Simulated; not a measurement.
# PtSSe/PtSSe (1T bilayer): band edges against the vacuum level

Aim: where the band edges of PtSSe/PtSSe (1T bilayer) lie below the vacuum, level by level.

Method: density functionals and G0W0, plane waves, PAW, Coulomb interaction cut off across the vacuum.

## Step 1: Set-up

The cell holds 6 atoms: 2 Pt, 2 S and 2 Se. Its edges and angles: a = 3.588 Å, b = 3.588 Å, c = 40.000 Å, α = 90.0°, β = 90.0°, γ = 120.0°. Regions: layer 1 (PtSSe), 3 atoms (1 Pt, 1 S and 1 Se); layer 2 (PtSSe), 3 atoms (1 Pt, 1 S and 1 Se). Vacuum lies along c.

The structure was relaxed with PBEsol-D3(BJ). In the band run's own cell and settings the largest force is 0.08 eV/Å. The runs that relaxed it are not among those shown. Spin-orbit coupling is left out unless a step names it. The Coulomb interaction is cut off across the vacuum.

## Step 2: PBEsol, 6×6×1 mesh

Levels along a band path, at the cheap level, show where the edges lie and whether the meshes to come will hold them.

This step: DFT, PBEsol, plane waves, PAW; PAW set soft_1.

The input, input.yaml:

```yaml
crystal:
  lattice:
    - [3.5881508399, 0.0, 0.0]
    - [-1.7940754199, 3.10742978, 0.0]
    - [0.0, 0.0, 40.0]
  atoms:
    - { symbol: Pt, position: [0.0, 0.0, 0.4286556576] }
    - { symbol: S, position: [0.3333333333, 0.6666666667, 0.4586162139] }
    - { symbol: Se, position: [0.6666666667, 0.3333333333, 0.3951504528] }
    - { symbol: Pt, position: [0.6666666667, 0.3333333333, 0.5713443424] }
    - { symbol: S, position: [0.3333333333, 0.6666666667, 0.5413837861] }
    - { symbol: Se, position: [0.0, 0.0, 0.6048495472] }
  periodic: [true, true, false]
kpoints:
  mp_grid: { grid: [6, 6, 1] }
  band_path:
    path:
      - [0, 0, 0]
      - [0.5, 0, 0]
      - [0.3333333333333, 0.3333333333333, 0]
      - [0, 0, 0]
    npoints: 10
hamiltonian:
  xc: pbesol
  pseudopotentials: { kind: paw, paw: { folder: soft_1 }, xc_functional: pbe }
scf:
  occupations: { method: fermi_dirac, width: 0.02 }
  n_extra_bands: 6
output:
  eigenvalues: true
  forces: true
  stress: true
  write_density: true
  write_potential: true
  elf: true
  volumetric_format: npy
```

Run with:

```
dft run input.yaml --threads 8 --pin off --max-ram 17510MiB --backend cpu --events-out ev --progress --plain --runs-dir out
```

Numbers of over 12 decimals in the logs are rounded to 6 here.

What it wrote:

```text
scf.n_extra_bands = 6 over 40 filled bands (N_el = 80.0): the run solves 46 bands
Engine: dft, aarch64-unknown-linux-gnu
Pseudopotentials: kind: paw
Pseudopotential: Pt, paw, valence charge 18, recommended cutoff 420 eV (normal), soft_1/Pt.paw
Pseudopotential: S, paw, valence charge 6, recommended cutoff 420 eV (normal), soft_1/S.paw
Pseudopotential: Se, paw, valence charge 16, recommended cutoff 420 eV (normal), soft_1/Se.paw
Functional definition: PBEsol
  exchange = pbesol_x
  correlation = pbesol_c
Crystal: 6 atoms, lattice volume = 445.997 Å³
Basis set: ecut = 420 eV, 8575 PW (Γ), exchange–correlation on 48×48×540 points (8 copies of the dense FFT grid, shifted against one another)
Bands: 46, of which v1, the nominal top of the filled ones, is band 40 counted from 1 (39 counted from 0)
Symmetry: 12 space group operations
Space group: P-3m1 (ITA 164), of the structure as read, at distance tolerance 7.6e-5 Å
k-points: 7 of 36
Non-local potential: Pt, projectors of the file, l = 0: 3, l = 1: 2, l = 2: 2, l = 3: 1
Non-local potential: S, projectors of the file, l = 0: 2, l = 1: 2, l = 2: 1
Non-local potential: Se, projectors of the file, l = 0: 2, l = 1: 2, l = 2: 3, l = 3: 1
PAW form: soft (Blöchl's): semilocal exchange-correlation on the pseudo side does not see the compensation charge
PAW frozen core: Pt, regenerated for the run's functional, and the local potential with it (the file was generated under x = pbe(κ = 0.804, μ = 0.219515), c = pbe(β = 0.066725))
PAW frozen core: S, regenerated for the run's functional, and the local potential with it (the file was generated under x = pbe(κ = 0.804, μ = 0.219515), c = pbe(β = 0.066725))
PAW frozen core: Se, regenerated for the run's functional, and the local potential with it (the file was generated under x = pbe(κ = 0.804, μ = 0.219515), c = pbe(β = 0.066725))
PAW one-centre angular grid: Pt, 590 points (default); XC on 64 Gauss nodes
PAW one-centre angular grid: S, 110 points (default); XC on 64 Gauss nodes
PAW one-centre angular grid: Se, 590 points (default); XC on 64 Gauss nodes
Initial density: superposition of atomic densities (neutral atoms: chi_scale 0, normalization atom)
Initial wavefunctions: pseudopotential atomic-orbital guess
Functional: x = pbesol(κ = 0.804, μ = 0.123457), c = pbesol(β = 0.046)
SCF iter   1: F=—  HF=-37393.376650 eV  |F-HF|=—  |Δ(HF+E_count)|=         —  Δρ=4.64e-2  dr2=1.12e1  ethr=3.10e-3  ⟨swp⟩=16.7  Hψ=2083  notcnv=0
preconditioner: auto → Resta (q_TF=auto, 2.049 Å⁻¹)  ε∞=2.9  [insulator: Δε(μ)=1.510 eV  Ē_g=8.423 eV  σ=0.020 eV  W_gap=1.00  n_scr=56 (ndim 8)  ℏωp=11.7 eV  f_vac=0.699  D(μ)=0.00/eV (n_scr^D=0)  ε∞_Penn≈2.9  vacuum switching on, ρ_ref=5.1e-3 e/Å³]
SCF iter   2: F=—  HF=-37391.949841 eV  |F-HF|=—  |Δ(HF+E_count)|=    1.43e0  Δρ=2.27e-2  dr2=4.29e0  ethr=3.10e-3  ⟨swp⟩=4.7  Hψ=935  notcnv=0  defer=14
SCF iter   3: F=—  HF=-37391.191572 eV  |F-HF|=—  |Δ(HF+E_count)|=   7.58e-1  Δρ=1.00e-2  dr2=2.90e-1  ethr=3.10e-3  ⟨swp⟩=3.7  Hψ=640  notcnv=0  defer=13
SCF iter   4: F=—  HF=-37391.194533 eV  |F-HF|=—  |Δ(HF+E_count)|=   2.96e-3  Δρ=5.29e-3  dr2=3.84e-1  ethr=3.63e-4  ⟨swp⟩=3.9  Hψ=738  notcnv=0  defer=13
SCF iter   5: F=—  HF=-37391.159453 eV  |F-HF|=—  |Δ(HF+E_count)|=   3.51e-2  Δρ=1.09e-3  dr2=9.07e-3  ethr=3.63e-4  ⟨swp⟩=3.4  Hψ=432  notcnv=0  defer=13
SCF iter   6: F=—  HF=-37391.158581 eV  |F-HF|=—  |Δ(HF+E_count)|=   8.72e-4  Δρ=2.88e-4  dr2=5.90e-4  ethr=1.13e-5  ⟨swp⟩=4.0  Hψ=853  notcnv=0  defer=13
SCF iter   7: F=—  HF=-37391.158733 eV  |F-HF|=—  |Δ(HF+E_count)|=   1.52e-4  Δρ=1.09e-4  dr2=8.99e-5  ethr=7.38e-7  ⟨swp⟩=3.6  Hψ=756  notcnv=0  defer=13
SCF iter   8: F=—  HF=-37391.158819 eV  |F-HF|=—  |Δ(HF+E_count)|=   8.57e-5  Δρ=4.40e-5  dr2=1.02e-5  ethr=1.12e-7  ⟨swp⟩=3.0  Hψ=636  notcnv=0  defer=13
SCF iter   9: F=—  HF=-37391.158822 eV  |F-HF|=—  |Δ(HF+E_count)|=   3.64e-6  Δρ=1.84e-5  dr2=1.81e-6  ethr=1.27e-8  ⟨swp⟩=3.0  Hψ=752  notcnv=0  defer=13
SCF iter  10: F=—  HF=-37391.158822 eV  |F-HF|=—  |Δ(HF+E_count)|=   3.98e-7  Δρ=4.08e-6  dr2=1.07e-7  ethr=2.27e-9  ⟨swp⟩=3.0  Hψ=688  notcnv=0  defer=13
SCF iter  11: F=-37391.158822 eV  HF=-37391.158822 eV  |F-HF|=3.81e-9  |Δ(HF+E_count)|=   8.68e-8  Δρ=1.01e-6  dr2=1.43e-8  ethr=1.25e-10  ⟨swp⟩=28.3  Hψ=3470  notcnv=0
SCF 1 converged in 11 iterations: F = -37391.158822 eV  dr2 = 1.43e-8
[...]
NSCF: frozen V_eff on 31 k-points
WARN: The output density's exchange-correlation potential varies sharply where the density is thin. Do not read a vacuum level from v_tot or v_xc, or from such a field of the output density. On a cell that repeats whose density bears no net charge and no dipole along the vacuum's axis use v_es (v_loc + v_h of the components); under efield.dipole_correction with no amplitude use v_es + v_field, which holds any externa [...]
SCF converged after 11 iterations
Free energy (F): -37391.158822 eV
Harris-Foulkes:  -37391.158822 eV  (|F-HF|=3.81e-9)
Internal energy: -37391.158822 eV  (E = F + TS)
E sigma→0 (E₀):  -37391.158822 eV
Fermi energy:    -4.567478 eV
--- Per-component energies (eV) ---
  E_band       = -2642.597503
  E_kinetic    = 1625.230621
  E_local      = -331676.036294  (includes V_loc(G=0)·N_el)
  E_nonlocal   = -222.200574
  E_hartree    = 164778.359692
  E_xc         = -806.953977
  E_vxc        = -887.296312  (∫ρ·V_xc dr)
  E_paw        = -24049.084234  (= ΣΔE_a)
  E_vpaw       = -1039.020766  (= ΣTr[D̂ρ^β])
  E_aug_tail   = 0.001492  (compensation charges beyond the density's cutoff)
  E_ewald      = 152956.809587
  E_core_change = 2.714865  (= ΣΔE_core)
  E_smearing   = -0.000000  (= −TS)
  E_closure    = -0.000000  (closes the sum)
  Σ components = -37391.158822   (vs F -37391.158822, Δ=0.00e0)
--- Forces (eV/Å), atoms counted from 1 ---
  atom   1  Pt     0.00000000     0.00000000    -0.07680230
  atom   2  S      0.00000000    -0.00000000    -0.04301278
  atom   3  Se    -0.00000000     0.00000000    -0.05876285
  atom   4  Pt     0.00000000    -0.00000000     0.07680230
  atom   5  S     -0.00000000     0.00000000     0.04301278
  atom   6  Se     0.00000000    -0.00000000     0.05876285
  max |Σ_I F_I| component: 2.08e-17 eV/Å
--- 2D stress c σ (N/m, compression-positive) ---
        2.415011      -0.000000       0.000000
       -0.000000       2.415011       0.000000
        0.000000       0.000000       0.000000
  P = ½ c Tr σ = 2.4150 N/m
--- Band table (eV; the first three rows and the last of 7) ---
  k-point 0: bands = [... 36 lower, -5.8009, -5.7194, -5.7194, -5.5889, -2.4891, -2.4891, -2.3726, -2.3726, ... 2 higher]
  k-point 1: bands = [... 36 lower, -5.9251, -5.8030, -5.7280, -5.0745, -3.8903, -3.6824, -2.8566, -2.7404, ... 2 higher]
  k-point 2: bands = [... 36 lower, -6.5453, -6.4865, -6.4388, -5.8944, -3.8210, -3.4045, -2.9204, -2.7882, ... 2 higher]
  k-point 6: bands = [... 36 lower, -6.6779, -6.6779, -6.6503, -6.1309, -4.0824, -3.7738, -3.4373, -3.4373, ... 2 higher]
```

The job ended after 4.7 s (8 threads of Arm Neoverse V1, shared host; peak memory 1.2 GiB).

The column dr2 measures how far the density is from self-consistency, as an energy; F and HF (Harris–Foulkes) agree once it is small.

Numbers from this step:

* filled bands: 40
* gap: 0.7919 eV
* valence top at: k = (0.100, 0.100, 0.000)
* conduction bottom at: k = (0.250, 0.000, 0.000)
* least direct gap: 1.012 eV
* cell height: 40 Å
* thickness between outer atoms: 8.388 Å
* ionisation potential (top face): 5.037 eV
* electron affinity (top face): 4.245 eV

The gap is indirect, with the least direct gap 0.22 eV higher.

The planar mean of the electrostatic potential energy by height above the sheet's middle:

```
height above the sheet's middle (Å)  planar mean of the electrostatic potential energy (eV)
                                 -8                                                 -8.2e-4
                                 -7                                                 -0.0139
                                 -6                                                  -0.235
                                 -5                                                   -4.41
                                 -4                                                   -8.58
                                 -3                                                   -18.3
                                 -2                                                   -13.6
                                 -1                                                   -4.90
                                  0                                                   0.162
                                  1                                                   -4.90
                                  2                                                   -13.6
                                  3                                                   -18.3
                                  4                                                   -8.58
                                  5                                                   -4.41
                                  6                                                  -0.235
                                  7                                                 -0.0139
                                  8                                                 -8.2e-4
```

## Step 3: HSE06, 6×6×1 mesh

HSE06 mixes in a quarter of exact exchange at short range. Exchange couples all pairs of k points, which makes a full band path dear, so levels are read on the mesh and at chosen points.

This step: DFT, HSE06, plane waves, PAW; PAW set soft_1.

The input, input.yaml:

```yaml
crystal:
  lattice:
    - [3.5881508399, 0.0, 0.0]
    - [-1.7940754199, 3.10742978, 0.0]
    - [0.0, 0.0, 40.0]
  atoms:
    - { symbol: Pt, position: [0.0, 0.0, 0.4286556576] }
    - { symbol: S, position: [0.3333333333, 0.6666666667, 0.4586162139] }
    - { symbol: Se, position: [0.6666666667, 0.3333333333, 0.3951504528] }
    - { symbol: Pt, position: [0.6666666667, 0.3333333333, 0.5713443424] }
    - { symbol: S, position: [0.3333333333, 0.6666666667, 0.5413837861] }
    - { symbol: Se, position: [0.0, 0.0, 0.6048495472] }
  periodic: [true, true, false]
kpoints:
  mp_grid: { grid: [6, 6, 1] }
  band_path:
    path:
      - [0.0, 0.0, 0.0]
      - [0.5, 0.0, 0.0]
      - [0.3333333333, 0.3333333333, 0.0]
      - [0.1, 0.1, 0.0]
      - [0.25, 0.0, 0.0]
      - [0.2, 0.0, 0.0]
    npoints: 1
hamiltonian:
  xc: hse06
  pseudopotentials: { kind: paw, paw: { folder: soft_1 } }
scf:
  occupations: { method: fixed }
  n_extra_bands: 6
output:
  eigenvalues: true
```

What it wrote:

```text
[...]
davidson cushion auto → on  (no smearing: the cushion is to keep the highest requested band from converging to the state above it; pin scf.eigensolver.cushion to override)
Crystal: 6 atoms, lattice volume = 445.997 Å³
Basis set: ecut = 420 eV, 8575 PW (Γ)
Bands: 46, of which v1, the nominal top of the filled ones, is band 40 counted from 1 (39 counted from 0)
Symmetry: 12 space group operations
[...]
k-points: 7 of 36
[...]
iter 1 solved again at ethr=1.41e-2 eV; its pass at ethr=1.00e-1 eV (dr2=1.13e1 eV) is discarded
[...]
SCF iter   9: F=-37793.737644 eV  HF=-37793.737692 eV  |F-HF|=4.85e-5  |Δ(HF+E_count)|=   5.58e-5  Δρ=7.08e-5  dr2=5.56e-5  ethr=7.01e-7  ⟨swp⟩=2.9  Hψ=727  notcnv=0
SCF 1 stopped early in 9 iterations: F = -37793.737644 eV  dr2 = 5.56e-5
[...]
NSCF: frozen V_eff on 6 k-points
hybrid SCF converged: 2 outer / 14 inner (+9 warm-up), last move |dexx| = 5.09e-6 eV, tail = 1.95e-7 eV
Stability not checked: this state was not tested for a lower state beside it, because the functional holds exact exchange (a hybrid, or Hartree-Fock), whose exchange loop this test does not read (fock_operator; see scf.lower_state_search)
Free energy (F): -37802.156512 eV
Frozen-core exchange: fock
[...]
Internal energy: -37802.156512 eV  (E = F + TS)
E sigma→0 (E₀):  -37802.156512 eV
Fermi energy:    -5.584447 eV
[...]
--- Band table (eV; the first three rows and the last of 7) ---
  k-point 0: bands = [... 36 lower, -6.2418, -6.1552, -6.1552, -6.0630, -2.1902, -2.1902, -2.0653, -2.0653, ... 2 higher]
  k-point 1: bands = [... 36 lower, -6.5852, -6.3409, -6.2598, -5.5844, -3.6654, -3.4383, -2.5475, -2.4222, ... 2 higher]
  k-point 2: bands = [... 36 lower, -7.2389, -7.1725, -7.1192, -6.4944, -3.5616, -3.1553, -2.5996, -2.4554, ... 2 higher]
  k-point 6: bands = [... 36 lower, -7.6144, -7.5900, -7.5900, -6.9770, -3.8128, -3.5073, -3.1057, -3.1057, ... 2 higher]
  the weakly bound empty levels are not read free of the cell's end (exact_exchange)
```

The job ended after 1.7 min (8 threads; peak memory 7.7 GiB).

Numbers from this step:

```
gap                             : 1.544 eV
valence top at                  : k = (0.100, 0.100, 0.000)
conduction bottom at            : k = (0.250, 0.000, 0.000)
least direct gap                : 1.746 eV
cell height                     : 40 Å
thickness between outer atoms   : 8.388 Å
ionisation potential (top face) : 5.552 eV
electron affinity (top face)    : 4.008 eV
exact-exchange fraction         : 0.25
```

The gap stands +0.75 eV against PBEsol.

[end of part 1 of 2]

[Paths, hosts, dates, memory and timing lines, banners, echoed tables and standing remarks are left out of the program output.]

[Logs are printed without paths, hosts, clocks, repeated set-up lines and the standing remarks that a program may print on its own settings, such as how far it seeks lower states.]

[Runs of the session that timed out or met a known fault of the program may be left out.]

[Cells called generated may have been cut or substituted from an entry of the Crystallography Open Database or the Materials Project.]

[Hosts, paths, dates, database ids (printed as entryN), source tags and the programs' standing remarks are cut or masked in the printed files.]
